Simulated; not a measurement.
# SiC/MoS2/Mg: a contact from a semiconductor to a metal, part 5 of 5

Wanted: barrier heights, local density of states and T(E) for SiC/MoS2/Mg. The semiconductor is SiC zinc blende(111), undoped, with its far face capped by hydrogen, and the metal is Mg hcp(0001), with MoS2 3R layers between them (two layers in the relaxed core). After relaxation the nearest pair at the metal is Mg–S at 2.86 Å, at a slant. The common net has a side of 3.097 Å, which strains the semiconductor by +0.0 %, the layer between by -2.3 % and the metal by -2.9 %, against typed lattice constants near PBE's. The first steps treat the bulk crystals alone.

PBE+D3(BJ) DFT, plane waves, PAW files (the session's first sound run).

So far. Step 6 (T(E) from the semiconductor into the metal, atomic …): The semiconductor's channels close between -1.15 and +0.20 eV. In the worse lead the potential repeats within 31 meV, which the program flags as too much for a lead, so a field runs through the lead, as a polar stacking gives, or the lead is short. At one or more of this run's solves the program warned of density in the dipole ramp over its bound, where dipole, forces and levels can be off.

### 9. The first cell with another functional, cutoff 500 eV

This step: r2SCAN DFT, plane waves, PAW files; ballistic transmission by layer matching between semi-infinite leads.

System of this step: SiC/MoS2/Mg. The cell holds 30 atoms: 7 C, 7 Si, 2 S, 1 Mo, 12 Mg and 1 H. Cell: a = 3.097 Å, b = 3.097 Å, c = 66.569 Å, α = 90.0°, β = 90.0°, γ = 120.0°. Regions: left electrode, 14 atoms (7 C and 7 Si); barrier, 3 atoms (2 S and 1 Mo); right electrode, 12 atoms (12 Mg). Vacuum lies along c.

r2SCAN opens the gap somewhat, so the first cell is run again with it to see how the barriers share the change.

The input, input.yaml:

```yaml
crystal:
  lattice:
    - [3.097, 0.0, 0.0]
    - [-1.5485, 2.6820806755, 0.0]
    - [0.0, 0.0, 66.5690376445]
  atoms:
    - { symbol: C, position: [0.66666667, 0.33333333, 0.1216781898] }
    - { symbol: Si, position: [0.0, 0.0, 0.1310313134] }
    - { symbol: C, position: [0.0, 0.0, 0.1593436927] }
    - { symbol: Si, position: [0.33333333, 0.66666667, 0.1686968162] }
    - { symbol: C, position: [0.33333333, 0.66666667, 0.1970091955] }
    - { symbol: Si, position: [0.66666667, 0.33333333, 0.206362319] }
    - { symbol: C, position: [0.66666667, 0.33333333, 0.2346746983] }
    - { symbol: Si, position: [0.0, 0.0, 0.2440278219] }
    - { symbol: C, position: [0.0, 0.0, 0.2723402011] }
    - { symbol: Si, position: [0.33333333, 0.66666667, 0.2816933247] }
    - { symbol: C, position: [0.33333333, 0.66666667, 0.3100057039] }
    - { symbol: Si, position: [0.66666667, 0.33333333, 0.3193588275] }
    - { symbol: C, position: [0.66666667, 0.33333333, 0.3478081859] }
    - { symbol: Si, position: [0.0, 0.0, 0.3567315152] }
    - { symbol: S, position: [0.33333333, 0.66666667, 0.3914910385] }
    - { symbol: Mo, position: [0.0, 0.0, 0.4161125652] }
    - { symbol: S, position: [0.33333333, 0.66666667, 0.4409182712] }
    - { symbol: Mg, position: [0.66666667, 0.33333333, 0.4744096906] }
    - { symbol: Mg, position: [0.33333333, 0.66666667, 0.5125739467] }
    - { symbol: Mg, position: [0.66666667, 0.33333333, 0.5505089897] }
    - { symbol: Mg, position: [0.33333333, 0.66666667, 0.5887686584] }
    - { symbol: Mg, position: [0.66666667, 0.33333333, 0.6270283272] }
    - { symbol: Mg, position: [0.33333333, 0.66666667, 0.665287996] }
    - { symbol: Mg, position: [0.66666667, 0.33333333, 0.7035476648] }
    - { symbol: Mg, position: [0.33333333, 0.66666667, 0.7418073336] }
    - { symbol: Mg, position: [0.66666667, 0.33333333, 0.7800670024] }
    - { symbol: Mg, position: [0.33333333, 0.66666667, 0.8183266712] }
    - { symbol: Mg, position: [0.66666667, 0.33333333, 0.85658634] }
    - { symbol: Mg, position: [0.33333333, 0.66666667, 0.8948460088] }
    - { symbol: H, position: [0.66666667, 0.33333333, 0.1051539912] }
kpoints:
  mp_grid: { grid: [12, 12, 1] }
scf:
  occupations: { method: fermi_dirac, width: 0.1 }
  max_iter: 150
hamiltonian:
  xc: r2scan
efield:
  axis: 3
  dipole_correction: true
output:
  transmission:
    kmesh: [18, 18]
    e_range: [-2.5, 2.5]
    de: 0.05
    leads: [[5, 7], [23, 25]]
  dos: { projected: true, e_range: [-6, 5], de: 0.05 }
  write_potential: true
  write_density: true
  volumetric_format: npy
```

The run is started by

```sh
dft run input.yaml --threads 4 --pin off --max-ram 10240MiB --backend cpu --events-out ev --progress --plain --runs-dir out
```

Numbers of over 12 decimals in the logs are rounded to 6 here.

Log:

```text
[...]
Crystal: 30 atoms, lattice volume = 552.949 Å³
Basis set: ecut = 500 eV, 14127 PW (Γ), exchange–correlation on 96×96×1944 points (64 copies of the dense FFT grid, shifted against one another)
Bands: 132, of which v1, the nominal top of the filled ones, is band 102 counted from 1 (101 counted from 0)
Symmetry: 6 space group operations
[...]
k-points: 19 of 144 (time reversal used)
[...]
SCF iter   1: F=—  HF=-36151.945943 eV  |F-HF|=—  |Δ(HF+E_count)|=         —  Δρ=9.10e-3  dr2=2.88e1  dr2_τ=1.38e0  ethr=1.77e-3  p=-0.063 e·Å  D=-2.08e-2 V/Å  ΔV_dip=1.38 eV  dr2_dipole=2.11e1  V_vac-E_F(+/−)=3.70/2.38 eV  ⟨swp⟩=10.5  Hψ=12871  notcnv=0  defer=138
[...]
SCF iter  21: F=-36152.161893 eV  HF=-36152.161893 eV  |F-HF|=4.52e-8  |Δ(HF+E_count)|=   4.16e-8  Δρ=1.62e-6  dr2=4.87e-8  dr2_τ=6.53e-10  ethr=4.93e-11  p=-0.038 e·Å  D=-1.24e-2 V/Å  ΔV_dip=0.83 eV  dr2_dipole=1.19e-8  V_vac-E_F(+/−)=3.77/3.00 eV  ⟨swp⟩=16.6  Hψ=12255  notcnv=0
[...]
SCF 1 converged in 21 iterations: F = -36152.161893 eV  dr2 = 4.87e-8
[...]
transmission: 185 of 1850 steps passed
transmission: 377 of 1850 steps passed
[...]
transmission: 1850 of 1850 steps passed
[...]
SCF converged after 21 iterations
Free energy (F): -36152.161893 eV
[...]
Internal energy: -36151.939354 eV  (E = F + TS)
E sigma→0 (E₀):  -36152.050624 eV
Entropy (-TS):   -0.222539 eV (-7.418 meV/atom)
Fermi energy:    6.313827 eV
Dipole field:    D = -0.012348 V/Å  (p = -0.037734 e·Å, saw-weighted, corrected)
Work function:   Φ+ = 3.7716 eV (in doubt: plateau slope 3.5e-1 eV/Å)   Φ− = 3.0009 eV
[...]
--- Band table (eV; the first three rows and the last of 19) ---
  k-point 0: bands = [... 98 lower, 4.7380, 4.9447, 4.9447, 5.4744, 6.3454, 7.3199, 7.6115, 7.6115, ... 26 higher]
  k-point 1: bands = [... 98 lower, 4.5884, 4.6690, 4.8682, 5.5841, 6.4338, 7.1491, 7.4835, 7.5289, ... 26 higher]
  k-point 2: bands = [... 98 lower, 4.4247, 4.6430, 4.9350, 5.7903, 6.4209, 6.9136, 7.3137, 7.3877, ... 26 higher]
  k-point 18: bands = [... 98 lower, 6.0926, 6.1673, 6.2477, 6.2735, 6.4113, 6.4302, 6.4459, 6.7903, ... 26 higher]
--- Transmission ---
  basis      : 85 plane waves across, 50 finite elements along
  points     : 37, standing for a mesh of 18 x 18
[...]
channels       : 0.000000e0 a spin
[...]
slowest decay  : 0.1454 /Å at (0.5000, 0.0000)
[...]
channels       : 7.067901e-1 a spin
[...]
slowest decay  : 0.0104 /Å at (0.2222, 0.0556)
  junction   : crystal 0 to crystal 1, 16.88 to 43.71 Å
    transmission   : 0.000000e0 a spin
[...]
```

It took 4.3 min on 4 threads of Arm Neoverse V2, shared host; peak memory 4.1 GiB; 17 min of CPU time.

Numbers from this step:

| Quantity | Value |
| --- | --- |
| free energy | -36152.1619 eV |
| Fermi energy | 6.314 eV |
| channels of the upper lead | 0.7068 |
| potential step in the lower lead | 21.9 meV |
| potential step in the upper lead | 8.6 meV |

One spin. Table of transmission, zone mean by energy, zero at the Fermi level:

| energy (eV) | transmission, zone mean |
| --- | --- |
| -2.50 | 0.210 |
| -2.40 | 0.219 |
| -2.35 | 0.191 |
| -2.15 | 0.0961 |
| -2.00 | 0.0437 |
| -1.80 | 0.00234 |
| -1.65 | 3.0e-4 |
| -1.45 | 0 |
| -1.30 | 0 |
| -1.10 | 0 |
| -0.95 | 0 |
| -0.80 | 0 |
| -0.60 | 0 |
| -0.45 | 0 |
| -0.25 | 0 |
| -0.10 | 0 |
| 0.00 | 0 |
| 0.10 | 0 |
| 0.25 | 0 |
| 0.45 | 0.00119 |
| 0.60 | 0.00529 |
| 0.80 | 0.0162 |
| 0.95 | 0.0411 |
| 1.10 | 0.0579 |
| 1.30 | 0.0728 |
| 1.45 | 0.0853 |
| 1.65 | 0.113 |
| 1.75 | 0.127 |
| 1.80 | 0.119 |
| 2.00 | 0.0909 |
| 2.15 | 0.106 |
| 2.30 | 0.172 |
| 2.35 | 0.156 |
| 2.50 | 0.159 |

One spin. The open channels, zone mean by energy, zero at the Fermi level:

| energy (eV) | lower lead | upper lead |
| --- | --- | --- |
| -2.400 | 0.972 | 0.920 |
| -2.200 | 0.657 | 0.938 |
| -2.000 | 0.472 | 0.944 |
| -1.800 | 0.361 | 0.907 |
| -1.600 | 0.157 | 0.963 |
| -1.400 | 0.0216 | 0.963 |
| -1.200 | 0 | 0.948 |
| -1.000 | 0 | 0.873 |
| -0.800 | 0 | 0.880 |
| -0.600 | 0 | 0.713 |
| -0.400 | 0 | 0.725 |
| -0.200 | 0 | 0.744 |
| 0.000 | 0 | 0.707 |
| 0.200 | 0 | 0.855 |
| 0.400 | 0.00926 | 0.917 |
| 0.600 | 0.0648 | 0.954 |
| 0.800 | 0.120 | 1.19 |
| 1.000 | 0.139 | 1.25 |
| 1.200 | 0.176 | 1.25 |
| 1.400 | 0.231 | 1.32 |
| 1.600 | 0.306 | 1.29 |
| 1.800 | 0.343 | 1.25 |
| 2.000 | 0.398 | 1.18 |
| 2.200 | 0.528 | 1.19 |
| 2.400 | 0.565 | 1.30 |

Projected DOS an atom over height of the atomic layer and energy from the Fermi level. Layers: H C Si C Si C Si C Si C Si C Si C Si S Mo S Mg Mg Mg Mg Mg Mg Mg Mg Mg Mg Mg Mg; projections on atoms miss part of the total, and the computed bands can run out at the top of the range; a column is the mean of 2 neighbouring layers, the last of those left over.

Ten even steps from '_' (0.00 states/eV) to '@' (1.33 states/eV), each cell a mean:
```
..::::::::::::..______________
..::::..::........____________
....::::::::....::____________
..............----____________
____..........::--____________
______________::++____________
______________..##____________
______________::@@____________
______________::##............
______________..::..__....____
______________----____________
________________......______..
__________________............
..........______::............
..::::::::::....**............
::----------::::==..........::
::==------==----**..::........
::==--==--====--++............
::----------====++............
::--==------====++............
::::--::--::::--==............
::::::::::::----++__..........
```
Columns: height of the atomic layer (Å) from 7.55 to 58.3 (not evenly spaced); rows upwards: energy from the Fermi level (eV) from -6 to 5.

The semiconductor's channels close between -1.40 and +0.35 eV. In the worse lead the potential repeats within 22 meV, which the program lets pass. At one or more of this run's solves the program warned of density in the dipole ramp over its bound, where dipole, forces and levels can be off.

### 10. The same cell, other settings

This step: PBE DFT, plane waves, PAW files; ballistic transmission by layer matching between semi-infinite leads; changed: magnetization.spin_polarized = "many".

The setting was drawn as a possible misstep, on purpose. Where the input is shown as a difference, that is against the step before, not the twin.

input.yaml: that of step 9 with these lines changed.

```diff
@@ -42,3 +42,3 @@
 hamiltonian:
-  xc: r2scan
+  xc: pbe
 efield:
@@ -56 +56,3 @@
   volumetric_format: npy
+magnetization:
+  spin_polarized: many
```

Log:

```text
Error: YAML parse error: error: line 58 column 19: invalid boolean (strict mode expects true/false)
  --> <input>:58:19
   |
56 |   volumetric_format: npy
57 | magnetization:
58 |   spin_polarized: many
   |                   ^ invalid boolean (strict mode expects true/false)
```

The job ended after 0.02 s (4 threads; peak memory 0.022 GiB).

The input was rejected at the start.

The program's message: “Error: YAML parse error: error: line 58 column 19: invalid boolean (strict mode expects true/false)”

The change that led to it: magnetization.spin_polarized = "many".

### 11. Summary of results

| Property | Result |
| --- | --- |
| valence edge of the semiconductor lead against the Fermi level, 3 planes | -1.15 eV |
| conduction edge of the semiconductor lead against the Fermi level, 3 planes | +0.20 eV |
| valence edge of the semiconductor lead against the Fermi level, 6 planes | -1.15 eV |
| conduction edge of the semiconductor lead against the Fermi level, 6 planes | +0.20 eV |
| valence edge of the semiconductor lead against the Fermi level, 9 planes | -1.15 eV |
| conduction edge of the semiconductor lead against the Fermi level, 9 planes | +0.20 eV |
| valence edge of the semiconductor lead against the Fermi level, r2SCAN | -1.40 eV |
| conduction edge of the semiconductor lead against the Fermi level, r2SCAN | +0.35 eV |

In words: The metal's Fermi level lies in the gap of the semiconductor, 0.20 eV under the first conduction channel and 1.15 eV over the last valence one, as read in the lead, away from the contact; bands can bend on the way there. The edges are read from the typed mesh and energy grid, to 0.05 eV at best; the semiconductor's potential still steps by 28 meV a period, so they depend on where the lead is cut. Adding 6 atomic planes to the layer under the metal moves the conduction edge by +0.00 eV, about one grid step or less. r2SCAN moves the edges to -1.40 and +0.35 eV, 1.75 eV apart on the grid against 1.35 eV. The semiconductor is undoped and only a few nanometres thick, with its far face capped by hydrogen. A semilocal functional narrows gaps, and the two barriers add up to the gap, so their sum is too small. No spin-orbit coupling, phonons, disorder or image charges enter; the interfaces are ordered, one cell wide and lattice-matched by strain. Semilocal gaps are too small, which can bring a band edge of the barrier nearer to the Fermi level than it is.

[Logs are printed without paths, hosts, clocks, repeated set-up lines and the standing remarks that a program may print on its own settings, such as how far it seeks lower states.]

[Hosts, paths, dates, database ids (printed as entryN), source tags and the programs' standing remarks are cut or masked in the printed files.]
